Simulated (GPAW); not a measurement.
# Optical response of Au

Aim: the dielectric function of Au, and the optical constants that follow from it. The cell comes from an older database entry, whose edges can differ from later determinations, mostly by under a per cent.

Main program and level: GPAW 26.7.0; DFT, LDA, plane-wave PAW (GPAW data sets), scalar-relativistic, RPA, optical limit.

The database entry behind the starting cell differs from later determinations by our own check (0.1 to 0.3 % short, probably kX units), so it need not match the best structure at ambient conditions.

## Step 1: The starting structure

Symmetry: Fm-3m, No. 225, cubic system. The conventional cell has a = 4.070 Å, b = 4.070 Å, c = 4.070 Å, α = 90.00°, β = 90.00°, γ = 90.00°. Au has 12 Au at 2.88 Å nearest.

## Step 2: Ground state

The self-consistent density comes first; it also tells whether there is a gap, which decides the occupations and the need for a Drude term.

This step: DFT, LDA, plane-wave PAW (GPAW data sets), scalar-relativistic, ground state (GPAW 26.7.0).

Contents of gs.py:

```python
from ase import Atoms
from ase.dft.bandgap import bandgap
from gpaw import GPAW, PW, FermiDirac

atoms = Atoms(['Au'],
              cell=[[0.000000000000, 2.035000000000, 2.035000000000],
                    [2.035000000000, 0.000000000000, 2.035000000000],
                    [2.035000000000, 2.035000000000, 0.000000000000]],
              scaled_positions=[[0.000000000000, 0.000000000000, 0.000000000000]],
              pbc=[True, True, True])
atoms.calc = GPAW(mode=PW(500), xc='LDA', kpts={'size': (9, 9, 9), 'gamma': True},
                  occupations=FermiDirac(0.05), maxiter=150, txt='gs.txt')
print('energy (eV)', atoms.get_potential_energy())
print('Fermi level (eV)', atoms.calc.get_fermi_level())
print('valence electrons', atoms.calc.get_number_of_electrons())
print('gap (eV)', bandgap(atoms.calc, output=None)[0])
print('direct gap (eV)', bandgap(atoms.calc, direct=True, output=None)[0])
atoms.calc.write('gs.gpw')
```

Launch:

```
$ OMP_NUM_THREADS=1 python gs.py
```

Numbers of over 12 decimals in the logs are rounded to 6 here.

The log of the run:

```text
__  _  _
 | _ |_)|_||  |
 |__||  | ||/\| - 26.7.0

Versions:
  Python: 3.12.14
  ASE:    3.29.0
  Numpy:  2.5.5
  Scipy:  1.18.1
  Libxc:  7.0.0

Input parameters:
  mode=PW(ecut=500.0),
  kpts=MonkhorstPack(size=(9, 9, 9), gamma=True),
  maxiter=150,
  occupations=Occupations(name='fermi-dirac', width=0.05, fixmagmom=False),
  xc=XC(name='LDA')

Diagonalizing LCAO Hamiltonian
Converting LCAO to pw mode

       Au

Atoms  # Å, Bohr magnetons
|   | symbol |        x |        y |        z |    initial magnetic moments |
| 0 |     Au | 0.000000 | 0.000000 | 0.000000 | ( 0.0000,  0.0000,  0.0000) |

Unit cell  # Å
| periodic |        x |        y |        z |  lengths |    angles |
|      yes | 0.000000 | 2.035000 | 2.035000 | 2.877925 | 60.000000 |
|      yes | 2.035000 | 0.000000 | 2.035000 | 2.877925 | 60.000000 |
|      yes | 2.035000 | 2.035000 | 0.000000 | 2.877925 | 60.000000 |

Number of symmetries: 48
Symmetry operations  # r_c * U_cc + t_c -> r_c
|    | kind |            matrix            |
|  0 |  σ   |  1, 0, 0,  1, 0,-1,  1,-1, 0 |
|  1 |  C2  |  1, 0, 0,  1,-1, 0,  1, 0,-1 |
|  2 |  E   |  1, 0, 0,  0, 1, 0,  0, 0, 1 |
|  3 |  σ   |  1, 0, 0,  0, 0, 1,  0, 1, 0 |
|  4 |  C4  |  1, 0,-1,  1, 0, 0,  1,-1, 0 |
|  5 |  S6  |  1, 0,-1,  1,-1, 0,  1, 0, 0 |
|  6 |  σ   |  1, 0,-1,  0, 1,-1,  0, 0,-1 |
|  7 |  C3  |  1, 0,-1,  0, 0,-1,  0, 1,-1 |
|  8 |  S6  |  1,-1, 0,  1, 0, 0,  1, 0,-1 |
|  9 |  C4  |  1,-1, 0,  1, 0,-1,  1, 0, 0 |
| 10 |  C3  |  1,-1, 0,  0,-1, 1,  0,-1, 0 |
| 11 |  σ   |  1,-1, 0,  0,-1, 0,  0,-1, 1 |
| 12 |  σ   |  0, 1, 0,  1, 0, 0,  0, 0, 1 |
| 13 |  C4  |  0, 1, 0,  0, 1,-1, -1, 1, 0 |
| 14 |  C3  |  0, 1, 0,  0, 0, 1,  1, 0, 0 |
| 15 |  S6  |  0, 1, 0, -1, 1, 0,  0, 1,-1 |
| 16 |  C2  |  0, 1,-1,  1, 0,-1,  0, 0,-1 |
| 17 |  σ   |  0, 1,-1,  0, 1, 0, -1, 1, 0 |
| 18 |  S4  |  0, 1,-1,  0, 0,-1,  1, 0,-1 |
| 19 |  C4  |  0, 1,-1, -1, 1, 0,  0, 1, 0 |
| 20 |  C3  |  0, 0, 1,  1, 0, 0,  0, 1, 0 |
| 21 |  σ   |  0, 0, 1,  0, 1, 0,  1, 0, 0 |
| 22 |  S6  |  0, 0, 1,  0,-1, 1, -1, 0, 1 |
| 23 |  C4  |  0, 0, 1, -1, 0, 1,  0,-1, 1 |
| 24 |  S4  |  0, 0,-1,  1, 0,-1,  0, 1,-1 |
| 25 |  C3  |  0, 0,-1,  0, 1,-1,  1, 0,-1 |
| 26 |  C2  |  0, 0,-1,  0,-1, 0, -1, 0, 0 |
| 27 |  S6  |  0, 0,-1, -1, 0, 0,  0,-1, 0 |
| 28 |  S4  |  0,-1, 1,  1,-1, 0,  0,-1, 0 |
| 29 |  C4  |  0,-1, 1,  0, 0, 1, -1, 0, 1 |
| 30 |  C2  |  0,-1, 1,  0,-1, 0,  1,-1, 0 |
| 31 |  σ   |  0,-1, 1, -1, 0, 1,  0, 0, 1 |
| 32 |  C3  |  0,-1, 0,  1,-1, 0,  0,-1, 1 |
| 33 |  S6  |  0,-1, 0,  0, 0,-1, -1, 0, 0 |
| 34 |  S4  |  0,-1, 0,  0,-1, 1,  1,-1, 0 |
| 35 |  C2  |  0,-1, 0, -1, 0, 0,  0, 0,-1 |
| 36 |  C2  | -1, 1, 0,  0, 1, 0,  0, 1,-1 |
| 37 |  S6  | -1, 1, 0,  0, 1,-1,  0, 1, 0 |
| 38 |  S4  | -1, 1, 0, -1, 0, 1, -1, 0, 0 |
| 39 |  C3  | -1, 1, 0, -1, 0, 0, -1, 0, 1 |
| 40 |  S6  | -1, 0, 1,  0, 0, 1,  0,-1, 1 |
| 41 |  C2  | -1, 0, 1,  0,-1, 1,  0, 0, 1 |
| 42 |  C3  | -1, 0, 1, -1, 1, 0, -1, 0, 0 |
| 43 |  S4  | -1, 0, 1, -1, 0, 0, -1, 1, 0 |
| 44 |  C2  | -1, 0, 0,  0, 0,-1,  0,-1, 0 |
| 45 |  i   | -1, 0, 0,  0,-1, 0,  0, 0,-1 |
| 46 |  σ   | -1, 0, 0, -1, 1, 0, -1, 0, 1 |
| 47 |  C2  | -1, 0, 0, -1, 0, 1, -1, 1, 0 |

BZ-sampling:
  Number of BZ points: 729
  Number of IBZ points: 35

  Monkhorst-Pack size: [9, 9, 9]
  Monkhorst-Pack shift: [0, 0, 0]

K-points  # in reciprocal-cell coordinates
|     |                                coordinates |     weight |
|   0 | (  0.00000000,   0.00000000,   0.00000000) | 0.00137174 |
|   1 | (  0.11111111,   0.11111111,   0.00000000) | 0.00823045 |
|   2 | (  0.11111111,   0.11111111,   0.11111111) | 0.01097394 |
|   3 | (  0.22222222,   0.11111111,   0.11111111) | 0.01646091 |
|   4 | (  0.22222222,   0.22222222,   0.00000000) | 0.00823045 |
|   5 | (  0.22222222,   0.22222222,   0.11111111) | 0.03292181 |
|   6 | (  0.22222222,   0.22222222,   0.22222222) | 0.01097394 |
|   7 | (  0.33333333,   0.22222222,   0.11111111) | 0.03292181 |
|   8 | (  0.33333333,   0.22222222,   0.22222222) | 0.03292181 |
|   9 | (  0.33333333,   0.33333333,  -0.33333333) | 0.01646091 |
| ... |                                            |            |
|  34 | (  0.44444444,   0.44444444,   0.44444444) | 0.01097394 |

Plane wave coefficients: 440
Cutoff: 500.0 eV

Spin-components: 1 (collinear spins)
Bands:           9
Projectors:      6
Spin-degeneracy: 2
Datatype:        complex128

Parallelization:
  kpt:    1
  domain: 1
  band:   1

Density:
  Valence electrons: 11.0
  Components: 1
  Grid points: [15 15 15]
  Charge: 0.0  # |e|

Potential:
  Grid points: [15 15 15]

species:
  Au:
    name:    Gold
    id:
    Z:       79.0
    valence: 11
    core:    68
    charge:  0.0  # [|e|]
    compensation charges:
      type: gauss
      rc: 0.42  # [Å]
      lmax: 2
    cutoffs:
      filter: 2.33  # [Å]
      core: 2.81  # [Å]
    projectors
    | kind |    occ | energy [eV] | rcut [Å] |
    |   6s |  1.000 |      -6.048 |    1.323 |
    |   6p |  0.000 |      -0.888 |    1.323 |
    |   5d | 10.000 |      -7.129 |    1.323 |
    |    s |        |      21.163 |    1.323 |
    |    p |        |      26.323 |    1.323 |
    |    d |        |      20.082 |    1.323 |

    Using partial waves for Au as LCAO basis

Reference energy: -516313.572935  # eV

eigensolver:
  PPCG
  Converge bands: occupied
  niter=2

density mixing:
  MSR1-Mixer
  Pratt-step length: 0.05
  Maximum mixing coefficient: 0.75
  Old densities: 10
  SVD Regularization: 0.005
  Good broyden scale: 1.0
  Trust region scale: 1.0
  Backstep threshold: 4.0
  History deletion threshold: 6.0
  Fourier metric: weight=20.0, sigma=0.015

occupation numbers:
  Fermi-Dirac:
    width: 0.0500  # eV

poisson solver:
  ecut: 4000.0  # eV

xc functional:
  name: None

convergence criteria:
- Maximum [total energy] change in last 3 cyles: 0.0005 eV / valence electron
- Maximum integral of absolute [dens]ity change: 0.0001 electrons / valence electron
- Maximum integral of absolute [eigenst]ate change: 4e-08 eV^2 / valence electron
maximum number of iterations: 150

SCF iterations
|iter     |      energy | eigst |  dens |
|iter:   1||   -4.739915 | -0.22 |       |
|iter:   2||   -4.668267 | -2.37 | -1.07 |
|iter:   3||   -4.393001 | -1.49 | -1.12 |
|iter:   4||   -4.389082 | -4.02 | -2.12 |
|iter:   5||   -4.387467 | -4.35 | -2.37 |
|iter:   6||   -4.387467c| -6.61 | -4.09c|
|iter:   7||   -4.387467c| -7.43c| -4.28c|

Converged in 7 steps
SCF loop duration: 2.047 s (0.292 s/step)
Energy contributions relative to reference atoms: (reference = -516313.572935)

Energy contributions:
  Kinetic:          -7.086459
  Coulomb:           5.873653
  Zero:              0.141825
  External:          0.000000
  Xc:               -3.316236
  Entropy:          -0.000500
  Spinorbit:         0.000000
  ----------------------------
  Free energy:      -4.387717
  Extrapolated:     -4.387467

dipole moment: (-13.967032, -13.967032, -13.967032)  # |e|*Ang

Fermi level: 9.736
Eigenvalues  # (at kpt = [0.000, 0.000, 0.000])
| band index |      eig [eV] | occ [0-2] |
|          0 |        -0.267 |     2.000 |
|          1 |         5.037 |     2.000 |
|          2 |         5.037 |     2.000 |
|          3 |         5.037 |     2.000 |
|          4 |         6.600 |     2.000 |
|          5 |         6.600 |     2.000 |
|          6 |        29.573 |     0.000 |
|          7 |        29.573 |     0.000 |
|          8 |        29.573 |     0.000 |

No gap
No difference between direct/indirect transitions

--- standard output ---
energy (eV) -4.387467
Fermi level (eV) 9.735987
valence electrons 11.0
gap (eV) 0.0
direct gap (eV) 0.0
```

Elapsed: 3.6 s, on 1 thread of Arm Neoverse V1, shared host; peak memory 0.12 GiB.

Read-outs, printed or worked out from the files:

* energy: -4.387 eV
* Fermi energy: 9.736 eV
* electrons: 11

There are states at the Fermi level within the smearing, so the occupations stay smeared and the carriers get a Drude term.

## Step 3: Bands for the response

At the fixed density, many empty bands are solved on the mesh of the response, since the spectrum sums over them.

This step: DFT, LDA, plane-wave PAW (GPAW data sets), scalar-relativistic, bands at fixed density (GPAW 26.7.0).

Contents of nscf.py:

```python
from ase.dft.bandgap import bandgap
from gpaw import GPAW, FermiDirac

calc = GPAW('gs.gpw').fixed_density(kpts={'size': (15, 15, 15), 'gamma': True}, nbands=28, convergence={'bands': 22},
                                    occupations=FermiDirac(0.05), txt='nscf.txt')
print('gap (eV)', bandgap(calc, output=None)[0])
print('direct gap (eV)', bandgap(calc, direct=True, output=None)[0])
print('top band over the Fermi level (eV)', min(calc.get_eigenvalues(kpt=k)[21] for k in range(len(calc.get_ibz_k_points()))) - calc.get_fermi_level())
calc.write('full.gpw', mode='all')
```

Launch:

```
$ OMP_NUM_THREADS=1 python nscf.py
```

The log of the run:

```text
Diagonalizing LCAO Hamiltonian
Converting LCAO to pw mode
convergence criteria:
- Maximum integral of absolute [eigenst]ate change: 4e-08 eV^2 / valence electron
maximum number of iterations: 150

SCF iterations
|iter     |      energy | eigst |  dens |
|iter:   1||             | +3.24 |       |
|iter:   2||             | +1.44 |       |
|iter:   3||             | -0.57 |       |
|iter:   4||             | -2.20 |       |
|iter:   5||             | -3.80 |       |
|iter:   6||             | -5.21 |       |
|iter:   7||             | -6.19 |       |
|iter:   8||             | -6.98 |       |
|iter:   9||             | -7.54c|       |
SCF steps: 9
  __  _  _
 | _ |_)|_||  |
 |__||  | ||/\| - 26.7.0

Versions:
  Python: 3.12.14
  ASE:    3.29.0
  Numpy:  2.5.5
  Scipy:  1.18.1
  Libxc:  7.0.0

Input parameters:
  mode=PW(ecut=500.0),
  convergence={'bands': 22},
  gpts=array([15, 15, 15]),
  kpts=MonkhorstPack(size=(15, 15, 15), gamma=True),
  maxiter=150,
  nbands=28,
  occupations=Occupations(name='fermi-dirac', width=0.05, fixmagmom=False),
  parallel={},
  xc=XC(name='LDA')

--- standard output ---
gap (eV) 0.0
direct gap (eV) 0.0
top band over the Fermi level (eV) 46.242790
```

Elapsed: 24 s, on 1 thread; peak memory 0.16 GiB.

[end of part 1 of 2]

[Machine, clock and banner lines and Python warnings are left out of the logs.]

[Logs are printed without paths, hosts, clocks, repeated set-up lines and the standing remarks that a program may print on its own settings, such as how far it seeks lower states.]

[Hosts, paths, dates, database ids (printed as entryN), source tags and the programs' standing remarks are cut or masked in the printed files.]
